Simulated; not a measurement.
# Simulated STM of W(110)-(2x1)-Cl, hollow site, part 2 of 2

Wanted: filled- and empty-state images of W(110)-(2x1)-Cl, hollow site.

Plane-wave DFT, PBE, built-in PAW (the session's first sound run).

So far, work function, upper face (eV): step 2 (relaxing the slab) 4.19; step 3 (images and spectra) 4.20.

### 5. Varying the input: scf.initial_density.chi_scale = 0.3

Another changed input: it repeats the earlier run that gave the images with scf.initial_density.chi_scale to 0.3; its output block differs too.

The input, input.yaml:

```yaml
crystal:
  lattice:
    - [5.4732805519, 0.0, 0.0]
    - [0.9122134253, 2.5801291957, 0.0]
    - [0.0, 0.0, 25.9259188611]
  atoms:
    - { symbol: W, position: [0.0, 0.0, 0.3278572322] }
    - { symbol: W, position: [0.5, 0.0, 0.3278572322] }
    - { symbol: W, position: [0.25, 0.5, 0.4140434708] }
    - { symbol: W, position: [0.75, 0.5, 0.4140434708] }
    - { symbol: W, position: [0.0017675092, 0.0026319292, 0.5010099385] }
    - { symbol: W, position: [0.4999120346, 0.0025707255, 0.5019633879] }
    - { symbol: W, position: [0.2455948992, 0.4913554387, 0.5879718415] }
    - { symbol: W, position: [0.7595278156, 0.5297781419, 0.5862154999] }
    - { symbol: Cl, position: [0.4444801458, 0.8079079148, 0.6604731169] }
kpoints:
  mp_grid: { grid: [12, 24, 1] }
hamiltonian:
  xc: pbe
scf:
  occupations: { method: fermi_dirac, width: 0.05 }
  convergence: { dr2_threshold: 1.0e-09 }
  n_extra_bands: 20
  initial_density: { chi_scale: 0.3 }
efield:
  axis: 3
  dipole_correction: true
  ramp_position: 0.97
  ramp_width: 0.06
output:
  band_densities: [{ e_range: [-0.4, 0] }, { e_range: [0, 0.4] }]
  write_potential: true
  write_density: true
  volumetric_format: npy
```

Started as:

```sh
$ dft run input.yaml --threads 4 --pin off --max-ram 6144MiB --backend cpu --events-out ev --progress --plain --runs-dir out
```

It took 28 min on 4 threads of Arm Neoverse N1, shared host; peak memory 4.1 GiB; 1.9 h of CPU time.

This step gave:

| Quantity | Value |
| --- | --- |
| work function, lower face | 4.904 eV |
| step between the vacuum levels | -0.7030 eV |

Tip height over the top atom over a1 and a2. Constant current at the density 1.214e-05 e/Å^3, sample bias -0.4 V.

Values in Å, 12 rows by 16 columns, each cell a mean:
```
2.54 2.67 2.84 3.00 3.15 3.22 3.26 3.26 3.20 3.11 2.98 2.82 2.62 2.51 2.46 2.47
2.54 2.67 2.85 3.01 3.16 3.24 3.28 3.28 3.23 3.13 3.00 2.83 2.63 2.51 2.47 2.47
2.54 2.67 2.84 3.01 3.16 3.25 3.29 3.29 3.25 3.16 3.03 2.86 2.65 2.52 2.47 2.47
2.54 2.66 2.83 3.00 3.16 3.25 3.29 3.30 3.26 3.18 3.05 2.88 2.67 2.54 2.48 2.47
2.52 2.64 2.80 2.98 3.14 3.23 3.29 3.30 3.26 3.19 3.07 2.90 2.69 2.55 2.48 2.47
2.51 2.62 2.78 2.95 3.12 3.22 3.27 3.29 3.26 3.19 3.07 2.92 2.71 2.56 2.48 2.47
2.50 2.60 2.76 2.93 3.09 3.19 3.25 3.27 3.24 3.17 3.06 2.92 2.71 2.56 2.48 2.46
2.49 2.59 2.75 2.92 3.08 3.17 3.23 3.25 3.22 3.15 3.05 2.90 2.71 2.56 2.48 2.45
2.49 2.59 2.75 2.92 3.07 3.16 3.21 3.23 3.20 3.13 3.03 2.88 2.69 2.55 2.47 2.45
2.50 2.61 2.77 2.93 3.08 3.16 3.21 3.22 3.18 3.11 3.00 2.85 2.67 2.54 2.46 2.45
2.51 2.63 2.80 2.96 3.10 3.18 3.22 3.22 3.18 3.10 2.98 2.83 2.64 2.52 2.46 2.45
2.52 2.65 2.82 2.98 3.12 3.20 3.24 3.24 3.18 3.10 2.97 2.82 2.63 2.51 2.46 2.46
```
Columns: a1 from 0 to 0.95; rows upwards: a2 from 0 to 0.95.

Tip height over the top atom over a1 and a2. Constant current at the density 1.123e-05 e/Å^3, sample bias +0.4 V.

Values in Å, 12 rows by 16 columns, each cell a mean:
```
2.47 2.62 2.81 2.99 3.14 3.22 3.27 3.27 3.22 3.14 3.01 2.84 2.62 2.47 2.40 2.39
2.48 2.63 2.81 2.99 3.15 3.23 3.28 3.29 3.24 3.16 3.03 2.86 2.64 2.48 2.40 2.40
2.48 2.63 2.81 2.99 3.15 3.24 3.29 3.30 3.26 3.18 3.05 2.89 2.66 2.50 2.41 2.40
2.48 2.62 2.80 2.98 3.14 3.24 3.29 3.30 3.27 3.19 3.08 2.92 2.69 2.52 2.42 2.41
2.48 2.62 2.79 2.97 3.13 3.23 3.28 3.30 3.27 3.20 3.09 2.93 2.71 2.54 2.43 2.41
2.47 2.61 2.78 2.95 3.12 3.21 3.27 3.29 3.26 3.20 3.09 2.94 2.73 2.55 2.44 2.41
2.46 2.60 2.77 2.94 3.10 3.20 3.25 3.27 3.25 3.18 3.08 2.94 2.73 2.56 2.44 2.40
2.45 2.59 2.76 2.94 3.09 3.18 3.24 3.26 3.23 3.17 3.06 2.92 2.72 2.55 2.43 2.39
2.44 2.59 2.77 2.94 3.09 3.18 3.23 3.24 3.21 3.14 3.04 2.90 2.70 2.53 2.42 2.38
2.44 2.59 2.78 2.95 3.10 3.18 3.23 3.24 3.20 3.12 3.01 2.87 2.67 2.51 2.41 2.37
2.45 2.60 2.79 2.96 3.11 3.19 3.24 3.24 3.20 3.12 3.00 2.84 2.64 2.49 2.40 2.37
2.46 2.61 2.80 2.97 3.12 3.21 3.25 3.25 3.20 3.12 2.99 2.83 2.62 2.48 2.39 2.38
```
Columns: a1 from 0 to 0.95; rows upwards: a2 from 0 to 0.95.

```csv
quantity,this run,earlier run,difference
"work function, upper face (eV)",4.201,4.201,6.1e-6
"work function, lower face (eV)",4.904,4.905,-3.8e-5
dipole along the normal (e·Å),0.05487,0.05487,-3.4e-6
decay constant at -0.4 V (Å⁻¹),1.237,1.237,-1.1e-5
"corrugation at -0.4 V, setpoint from 3 Å (Å)",0.8636,0.8636,-7.7e-7
decay constant at +0.4 V (Å⁻¹),1.191,1.191,-3.8e-5
"corrugation at +0.4 V, setpoint from 3 Å (Å)",0.9388,0.9388,-6.6e-6
```

Nothing in the table moves by 0.01 in its unit (for the dipole 0.5 % and 5e-5 e·Å). The run took 27 SCF cycles against 10.

### 6. Results

| Item | Value |
| --- | --- |
| work function | 4.20 eV |
| filled states, sample bias -0.05 V, setpoint the mean density at 3 Å | corrugation 0.76 Å, highest over Cl |
| filled states, sample bias -0.05 V, setpoint the mean density at 5 Å | corrugation 0.51 Å, highest over Cl |
| filled states, sample bias -0.4 V, setpoint the mean density at 3 Å | corrugation 0.86 Å, highest over Cl |
| filled states, sample bias -0.4 V, setpoint the mean density at 5 Å | corrugation 0.52 Å, highest over Cl |
| filled states, sample bias -1.2 V, setpoint the mean density at 3 Å | corrugation 0.77 Å, highest over Cl |
| filled states, sample bias -1.2 V, setpoint the mean density at 5 Å | corrugation 0.48 Å, highest over Cl |
| empty states, sample bias +0.05 V, setpoint the mean density at 3 Å | corrugation 1.1 Å, highest over Cl |
| empty states, sample bias +0.05 V, setpoint the mean density at 5 Å | corrugation 0.81 Å, highest over Cl |
| empty states, sample bias +0.4 V, setpoint the mean density at 3 Å | corrugation 0.94 Å, highest over Cl |
| empty states, sample bias +0.4 V, setpoint the mean density at 5 Å | corrugation 0.57 Å, highest over Cl |
| empty states, sample bias +1.2 V, setpoint the mean density at 3 Å | corrugation 0.81 Å, highest over Cl |
| empty states, sample bias +1.2 V, setpoint the mean density at 5 Å | corrugation 0.36 Å, highest over Cl |

What this shows: The bright spots lie over Cl in the filled states and over Cl in the empty states, with corrugations from 0.36 to 1.1 Å. Between 3 and 5 Å the density falls as exp(−2κz) with κ from 1.10 to 1.25 Å⁻¹, so the current drops by a factor of 9.1 to 12 per ångström. Windows of 0.1 eV or less hold few states of the mesh, so their images are sensitive to sampling. The Tersoff-Hamann model takes an s-wave tip and leaves out forces between tip and sample. The in-plane cell was held at the value typed in, not relaxed. Spin-orbit coupling is left out, which matters for the bands of elements this heavy.

[Logs are printed without paths, hosts, clocks, repeated set-up lines and the standing remarks that a program may print on its own settings, such as how far it seeks lower states.]

[Hosts, paths, dates, database ids (printed as entryN), source tags and the programs' standing remarks are cut or masked in the printed files.]
